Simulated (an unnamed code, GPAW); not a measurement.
# Cutoff, mesh and smearing for a 8-layer slab of Au(100), part 2 of 3

Aim: the settings at which the work function of a 8-layer slab of Au(100) stops moving.

GPAW 26.7.0 and the unnamed code; unnamed-code plane waves; slab in vacuum with a dipole correction, relaxation (the session's first sound run).

So far, upper work function (eV): step 2 (relaxation) 5.14.

### Step 3. The slab's potential

The work function is the vacuum plateau of the electrostatic potential less the Fermi level; a dipole layer lets the two faces have plateaus of their own.

This step: GPAW, PAW setups; slab in vacuum (GPAW 26.7.0).

Input file run.py:

```python
import json
import numpy as np
from ase import Atoms
from gpaw import GPAW, PW

slab = Atoms(
    ['Au', 'Au', 'Au', 'Au', 'Au', 'Au', 'Au', 'Au'],
    positions=[
        [1.44250, 1.44250, 8.00000],
        [0.00000, 0.00000, 10.04000],
        [1.44250, 1.44250, 12.08000],
        [0.00000, 0.00000, 14.12000],
        [1.44250, 1.44250, 16.26950],
        [0.00000, 0.00000, 18.41251],
        [1.44250, 1.44250, 20.54955],
        [0.00000, 0.00000, 22.66279]],
    cell=[[2.885, 0.0, 0.0], [0.0, 2.885, 0.0], [0.0, 0.0, 30.28]],
    pbc=[True, True, False])

slab.calc = GPAW(mode=PW(400), xc='PBE', kpts={'size': (11, 11, 1), 'gamma': True},
                 occupations={'name': 'fermi-dirac', 'width': 0.1}, nbands='140%',
                 convergence={'density': 1e-05}, maxiter=200,
                 poissonsolver={'dipolelayer': 'xy'},
                 symmetry={'tolerance': 1e-3}, txt='slab.txt')
result = {}
energy = slab.get_potential_energy()
fermi = slab.calc.get_fermi_level()
v = slab.calc.get_electrostatic_potential().mean((0, 1)) - fermi
n = slab.calc.get_pseudo_density().mean((0, 1))
L = slab.cell[2, 2]
z = np.arange(len(v)) * L / len(v)
low, high = slab.positions[:, 2].min(), slab.positions[:, 2].max()
below, above = np.interp([low - 5.8, high + 5.8], z, v)
slopes = [np.interp(x, z, np.gradient(v, z)) for x in (low - 5.8, high + 5.8)]
eps = np.array([[slab.calc.get_eigenvalues(k, s) for k in range(len(slab.calc.get_ibz_k_points()))]
                for s in range(slab.calc.get_number_of_spins())]) - fermi
top, bottom = eps[eps < 0].max(), eps[eps > 0].min()
dipole = slab.get_dipole_moment()[2]
print(f'energy {energy:.4f} eV, Fermi level {fermi:.4f} eV, dipole {dipole:.5f} e A')
print(f'potential 5.8 A off the faces, from the Fermi level: lower {below:.4f} eV, upper {above:.4f} eV')
print(f'slope of the potential there: lower {slopes[0]:.5f}, upper {slopes[1]:.5f} eV/A')
print(f'nearest levels on the mesh: {top:.4f} and {bottom:.4f} eV')
print('magnetic moment', round(slab.get_magnetic_moment(), 3))
result.update(energy=energy, fermi=fermi, dipole=dipole, below=below, above=above, slopes=slopes, edges=[top, bottom],
              z=z.tolist(), v=v.tolist(), n=n.tolist(), positions=slab.positions.tolist(),
              forces=slab.get_forces(apply_constraint=False).tolist(), moments=slab.get_magnetic_moments().tolist())
json.dump(result, open('result.json', 'w'))
```

Started as:

```
$ OMP_NUM_THREADS=1 OPENBLAS_NUM_THREADS=1 python run.py
```

Log:

```text
energy -24.0756 eV, Fermi level 2.9721 eV, dipole -0.00239 e A
potential 5.8 A off the faces, from the Fermi level: lower 5.0953 eV, upper 5.1324 eV
slope of the potential there: lower -0.00003, upper -0.00001 eV/A
nearest levels on the mesh: -0.0620 and 0.0836 eV
magnetic moment 0.0
```

This step gave:

| Quantity | Value |
| --- | --- |
| dipole along the normal | -0.002393 e·Å |
| levels nearest the Fermi level on the mesh | -0.06204, 0.08357 eV from the Fermi level |
| upper work function | 5.132 eV |
| lower work function | 5.095 eV |

The electrostatic potential energy of an electron (without an applied field's), less the Fermi level, planar mean oscillates, so the rows of the table below give means over windows of 2.11 Å about each position, cut where the curve ends. Its maxima inside the range that stand out by 2 % of the span (Å: eV): 9.0: -1.45, 11.0: -1.65, 13.1: -1.63, 15.2: -0.649, 17.3: -0.627, 19.5: -0.618, 21.6: -0.650. Its minima: 8.0: -19.5, 10.1: -19.9, 12.1: -19.9, 14.2: -19.8, 16.2: -19.7, 18.4: -19.7, 20.5: -19.8, 22.7: -19.2.

Electrostatic potential energy of an electron (without an applied field's), less the Fermi level, planar mean against z; means over each step:

z (Å), electrostatic potential energy of an electron (without an applied field's), less the Fermi level, planar mean (eV) and a bar from the least value:
```
     1.05        5.1 ##############################
     3.17        5.1 ##############################
     5.28        5.0 ##############################
     7.39       -6.5 #######
     9.50       -9.9 
    11.61      -10.0 
    13.72       -9.8 
    15.83       -9.3 #
    17.94       -9.2 #
    20.05       -9.2 #
    22.16       -9.0 ##
    24.27        3.0 ##########################
    26.38        5.1 ##############################
    28.49        5.1 ##############################
```

The pseudo valence density, planar mean oscillates, so the rows of the table below give means over windows of 2.16 Å about each position, cut where the curve ends. Its maxima inside the range that stand out by 2 % of the span (Å: e/Å³): 8.0: 1.11, 9.9: 1.09, 12.1: 1.12, 14.1: 1.10, 16.2: 1.11, 18.4: 1.11, 20.5: 1.12, 22.7: 1.10. Its minima: 9.1: 0.338, 11.0: 0.337, 13.2: 0.344, 15.1: 0.291, 17.3: 0.292, 19.5: 0.293, 21.6: 0.303.

Table of pseudo valence density, planar mean by z; means over each step:

```
z (Å)  pseudo valence density, planar mean (e/Å³)
 3.24                                      1.5e-5
 5.40                                     0.00597
 7.56                                       0.539
 9.72                                       0.635
11.88                                       0.633
14.04                                       0.624
16.20                                       0.614
18.36                                       0.615
20.52                                       0.616
22.68                                       0.593
24.84                                      0.0212
27.00                                      4.7e-5
```

Force by atom:

```
atom  x (eV/Å)  y (eV/Å)  z (eV/Å)   size
 Au1     0.000     0.000    -0.453  0.453
 Au2     0.000     0.000    -0.141  0.141
 Au3     0.000     0.000     0.005  0.005
 Au4     0.000     0.000     0.494  0.494
 Au5     0.000     0.000    -0.003  0.003
 Au6     0.000     0.000    -0.003  0.003
 Au7     0.000     0.000    -0.001  0.001
 Au8     0.000     0.000     0.102  0.102
```

The potential is flat to 2.8e-5 eV/Å where it is read, so the vacuum is wide enough. The geometry is the other program's minimum; here the largest force on a free atom is 0.10 eV/Å.

### Step 4. Cutoff 200

The cutoff limits how sharply the smooth valence waves can vary, which tells mostly near the atoms.

Edit run.py of step 3 so:

```diff
@@ -19,3 +19,3 @@
 
-slab.calc = GPAW(mode=PW(400), xc='PBE', kpts={'size': (11, 11, 1), 'gamma': True},
+slab.calc = GPAW(mode=PW(200), xc='PBE', kpts={'size': (11, 11, 1), 'gamma': True},
                  occupations={'name': 'fermi-dirac', 'width': 0.1}, nbands='140%',
```

Log:

```text
energy -20.9983 eV, Fermi level 2.9753 eV, dipole -0.00182 e A
potential 5.8 A off the faces, from the Fermi level: lower 5.1335 eV, upper 5.1774 eV
slope of the potential there: lower 0.00085, upper 0.00023 eV/A
nearest levels on the mesh: -0.0804 and 0.0659 eV
magnetic moment 0.0
```

The run finished. A setting was moved off its sound value on purpose, so it serves as a test and not as the result.

The fault put into the input: a cutoff under that of the base run: the energy of the cell lies 3.1 eV from the base value (ecut = 200).

Side by side:

```
                quantity  this run  sound run  difference
upper work function (eV)    5.1774     5.1324      0.0450
lower work function (eV)    5.1335     5.0953      0.0381
```

The two runs differ clearly in the upper work function: 5.18 eV against 5.13 eV.

### Step 5. Cutoff 300

The cutoff limits how sharply the smooth valence waves can vary, which tells mostly near the atoms.

Edit run.py of step 4 so:

```diff
@@ -19,3 +19,3 @@
 
-slab.calc = GPAW(mode=PW(200), xc='PBE', kpts={'size': (11, 11, 1), 'gamma': True},
+slab.calc = GPAW(mode=PW(300), xc='PBE', kpts={'size': (11, 11, 1), 'gamma': True},
                  occupations={'name': 'fermi-dirac', 'width': 0.1}, nbands='140%',
```

Log:

```text
energy -23.7742 eV, Fermi level 2.9717 eV, dipole -0.00261 e A
potential 5.8 A off the faces, from the Fermi level: lower 5.1008 eV, upper 5.1356 eV
slope of the potential there: lower -0.00054, upper -0.00017 eV/A
nearest levels on the mesh: -0.0621 and 0.0823 eV
magnetic moment 0.0
```

The run finished. A setting was moved off its sound value on purpose, so it serves as a test and not as the result.

The fault put into the input: a cutoff under that of the base run: the energy of the cell lies 0.30 eV from the base value (ecut = 300).

The two runs compared:

```
                quantity  this run  sound run  difference
upper work function (eV)    5.1356     5.1324     0.00316
lower work function (eV)    5.1008     5.0953     0.00550
```

### Step 6. Cutoff 700: ecut = 700

The cutoff limits how sharply the smooth valence waves can vary, which tells mostly near the atoms.

Edit run.py of step 5 so:

```diff
@@ -19,3 +19,3 @@
 
-slab.calc = GPAW(mode=PW(300), xc='PBE', kpts={'size': (11, 11, 1), 'gamma': True},
+slab.calc = GPAW(mode=PW(700), xc='PBE', kpts={'size': (11, 11, 1), 'gamma': True},
                  occupations={'name': 'fermi-dirac', 'width': 0.1}, nbands='140%',
```

Log:

```text
energy -24.3955 eV, Fermi level 2.9720 eV, dipole -0.00240 e A
potential 5.8 A off the faces, from the Fermi level: lower 5.0936 eV, upper 5.1313 eV
slope of the potential there: lower 0.00002, upper -0.00001 eV/A
nearest levels on the mesh: -0.0610 and 0.0842 eV
magnetic moment 0.0
```

This step gave:

```
dipole along the normal                    : -0.002404 e·Å
levels nearest the Fermi level on the mesh : -0.06103, 0.08417 eV from the Fermi level
upper work function                        : 5.131 eV
lower work function                        : 5.094 eV
```

The electrostatic potential energy of an electron (without an applied field's), less the Fermi level, planar mean oscillates, so the rows of the table below give means over windows of 2.08 Å about each position, cut where the curve ends. Its maxima inside the range that stand out by 2 % of the span (Å: eV): 9.1: -1.45, 11.1: -1.79, 13.1: -1.66, 15.2: -0.595, 17.3: -0.627, 19.5: -0.618, 21.6: -0.650. Its minima: 8.0: -19.4, 10.0: -19.9, 12.1: -20.0, 14.2: -19.7, 16.3: -19.8, 18.3: -19.5, 20.6: -19.7, 22.6: -19.1.

Electrostatic potential energy of an electron (without an applied field's), less the Fermi level, planar mean against z; means over each step:

z (Å), electrostatic potential energy of an electron (without an applied field's), less the Fermi level, planar mean (eV) and a bar from the least value:
```
     1.04        5.1 ##############################
     3.12        5.1 ##############################
     5.20        5.0 ##############################
     7.28       -5.6 #########
     9.36      -10.0 
    11.44      -10.1 
    13.52      -10.0 
    15.60       -9.1 ##
    17.68       -9.0 ##
    19.76       -9.1 ##
    21.84       -9.0 ##
    23.92        0.3 ####################
    26.00        5.1 ##############################
    28.08        5.1 ##############################
    30.16        5.1 ##############################
```

The pseudo valence density, planar mean oscillates, so the rows of the table below give means over windows of 2.08 Å about each position, cut where the curve ends. Its maxima inside the range that stand out by 2 % of the span (Å: e/Å³): 8.0: 1.11, 10.1: 1.11, 12.0: 1.10, 14.1: 1.12, 16.3: 1.10, 18.4: 1.12, 20.5: 1.11, 22.6: 1.09. Its minima: 9.0: 0.338, 11.1: 0.337, 13.1: 0.338, 15.2: 0.288, 17.3: 0.292, 19.5: 0.297, 21.6: 0.303.

Pseudo valence density, planar mean against z; means over each step:

```
z (Å)  pseudo valence density, planar mean (e/Å³)
 3.12                                      9.7e-6
 5.20                                     0.00307
 7.28                                       0.468
 9.36                                       0.650
11.44                                       0.649
13.52                                       0.647
15.60                                       0.612
17.68                                       0.612
19.76                                       0.612
21.84                                       0.619
23.92                                       0.210
26.00                                      6.8e-4
28.08                                      2.2e-6
```

Force by atom:

```
atom  x (eV/Å)  y (eV/Å)  z (eV/Å)   size
 Au1     0.000     0.000    -0.449  0.449
 Au2     0.000     0.000    -0.141  0.141
 Au3     0.000     0.000     0.005  0.005
 Au4     0.000     0.000     0.490  0.490
 Au5     0.000     0.000    -0.002  0.002
 Au6     0.000     0.000    -0.002  0.002
 Au7     0.000     0.000     0.000  0.000
 Au8     0.000     0.000     0.102  0.102
```

The upper face's work function is 5.131 eV, against 5.132 eV in the first plane-wave PBE run at this geometry.

### Step 7. K mesh 4×4

The mesh in the plane samples the bands: a metal's Fermi level needs it dense, and band edges must lie on it.

Edit run.py of step 6 so:

```diff
@@ -19,3 +19,3 @@
 
-slab.calc = GPAW(mode=PW(700), xc='PBE', kpts={'size': (11, 11, 1), 'gamma': True},
+slab.calc = GPAW(mode=PW(400), xc='PBE', kpts={'size': (4, 4, 1), 'gamma': True},
                  occupations={'name': 'fermi-dirac', 'width': 0.1}, nbands='140%',
```

Log:

```text
energy -23.4883 eV, Fermi level 3.0815 eV, dipole -0.00080 e A
potential 5.8 A off the faces, from the Fermi level: lower 5.0301 eV, upper 5.0326 eV
slope of the potential there: lower 0.00002, upper -0.00003 eV/A
nearest levels on the mesh: -0.1782 and 0.0021 eV
magnetic moment 0.0
```

The run finished with changed settings (kpts = [4, 4]); it serves as a test.

Side by side:

```
                quantity  this run  sound run  difference
upper work function (eV)    5.0326     5.1324     -0.0998
lower work function (eV)    5.0301     5.0953     -0.0653
```

The two runs differ clearly in the upper work function: 5.03 eV against 5.13 eV.

### Step 8. K mesh 7×7

The mesh in the plane samples the bands: a metal's Fermi level needs it dense, and band edges must lie on it.

Edit run.py of step 7 so:

```diff
@@ -19,3 +19,3 @@
 
-slab.calc = GPAW(mode=PW(400), xc='PBE', kpts={'size': (4, 4, 1), 'gamma': True},
+slab.calc = GPAW(mode=PW(400), xc='PBE', kpts={'size': (7, 7, 1), 'gamma': True},
                  occupations={'name': 'fermi-dirac', 'width': 0.1}, nbands='140%',
```

Log:

```text
energy -24.1073 eV, Fermi level 2.9062 eV, dipole -0.00275 e A
potential 5.8 A off the faces, from the Fermi level: lower 5.1200 eV, upper 5.1649 eV
slope of the potential there: lower -0.00000, upper -0.00002 eV/A
nearest levels on the mesh: -0.0116 and 0.0328 eV
magnetic moment 0.0
```

The run finished with changed settings (kpts = [7, 7]); it serves as a test.

Side by side:

```
                quantity  this run  sound run  difference
upper work function (eV)    5.1649     5.1324      0.0324
lower work function (eV)    5.1200     5.0953      0.0247
```

The two runs differ clearly in the upper work function: 5.16 eV against 5.13 eV.

### Step 9. K mesh 16×16: kpts = [16, 16]

The mesh in the plane samples the bands: a metal's Fermi level needs it dense, and band edges must lie on it.

Edit run.py of step 8 so:

```diff
@@ -19,3 +19,3 @@
 
-slab.calc = GPAW(mode=PW(400), xc='PBE', kpts={'size': (7, 7, 1), 'gamma': True},
+slab.calc = GPAW(mode=PW(400), xc='PBE', kpts={'size': (16, 16, 1), 'gamma': True},
                  occupations={'name': 'fermi-dirac', 'width': 0.1}, nbands='140%',
```

Log:

```text
energy -24.0462 eV, Fermi level 2.9781 eV, dipole -0.00227 e A
potential 5.8 A off the faces, from the Fermi level: lower 5.0882 eV, upper 5.1227 eV
slope of the potential there: lower -0.00003, upper -0.00004 eV/A
nearest levels on the mesh: -0.0074 and 0.0140 eV
magnetic moment 0.0
```

Numbers from this step:

* dipole along the normal: -0.002274 e·Å
* levels nearest the Fermi level on the mesh: -0.007372, 0.01401 eV from the Fermi level
* upper work function: 5.123 eV
* lower work function: 5.088 eV

The electrostatic potential energy of an electron (without an applied field's), less the Fermi level, planar mean oscillates, so the rows of the table below give means over windows of 2.11 Å about each position, cut where the curve ends. Its maxima inside the range that stand out by 2 % of the span (Å: eV): 9.0: -1.46, 11.0: -1.64, 13.1: -1.61, 15.2: -0.627, 17.3: -0.622, 19.5: -0.631, 21.6: -0.674. Its minima: 8.0: -19.5, 10.1: -19.9, 12.1: -19.9, 14.2: -19.8, 16.2: -19.7, 18.4: -19.8, 20.5: -19.8, 22.7: -19.2.

Table of electrostatic potential energy of an electron (without an applied field's), less the Fermi level, planar mean by z; means over each step:

z (Å), electrostatic potential energy of an electron (without an applied field's), less the Fermi level, planar mean (eV) and a bar from the least value:
```
     1.05        5.1 ##############################
     3.17        5.1 ##############################
     5.28        5.0 ##############################
     7.39       -6.5 #######
     9.50       -9.9 
    11.61      -10.0 
    13.72       -9.8 
    15.83       -9.2 #
    17.94       -9.2 #
    20.05       -9.3 #
    22.16       -9.0 ##
    24.27        3.0 ##########################
    26.38        5.1 ##############################
    28.49        5.1 ##############################
```

The upper face's work function is 5.123 eV, against 5.132 eV in the first plane-wave PBE run at this geometry.

### Step 10. Scheme Fermi-Dirac, smearing 0.3

Smearing changes the occupations near the Fermi level, and with them the level itself. Smearing helps the SCF of a metal converge, but it blurs occupations at band edges near the Fermi level.

Edit run.py of step 9 so:

```diff
@@ -19,4 +19,4 @@
 
-slab.calc = GPAW(mode=PW(400), xc='PBE', kpts={'size': (16, 16, 1), 'gamma': True},
-                 occupations={'name': 'fermi-dirac', 'width': 0.1}, nbands='140%',
+slab.calc = GPAW(mode=PW(400), xc='PBE', kpts={'size': (11, 11, 1), 'gamma': True},
+                 occupations={'name': 'fermi-dirac', 'width': 0.3}, nbands='140%',
                  convergence={'density': 1e-05}, maxiter=200,
```

Log:

```text
energy -24.0450 eV, Fermi level 2.9716 eV, dipole -0.00247 e A
potential 5.8 A off the faces, from the Fermi level: lower 5.1099 eV, upper 5.1487 eV
slope of the potential there: lower 0.00004, upper -0.00005 eV/A
nearest levels on the mesh: -0.0723 and 0.0724 eV
magnetic moment 0.0
```

Numbers from this step:

```
dipole along the normal                    : -0.002473 e·Å
levels nearest the Fermi level on the mesh : -0.07234, 0.07243 eV from the Fermi level
upper work function                        : 5.149 eV
lower work function                        : 5.110 eV
```

The upper face's work function is 5.149 eV, against 5.132 eV in the first plane-wave PBE run at this geometry.

[end of part 2 of 3]

[Logs are printed without paths, hosts, clocks, repeated set-up lines and the standing remarks that a program may print on its own settings, such as how far it seeks lower states.]

[Hosts, paths, dates, database ids (printed as entryN), source tags and the programs' standing remarks are cut or masked in the printed files.]
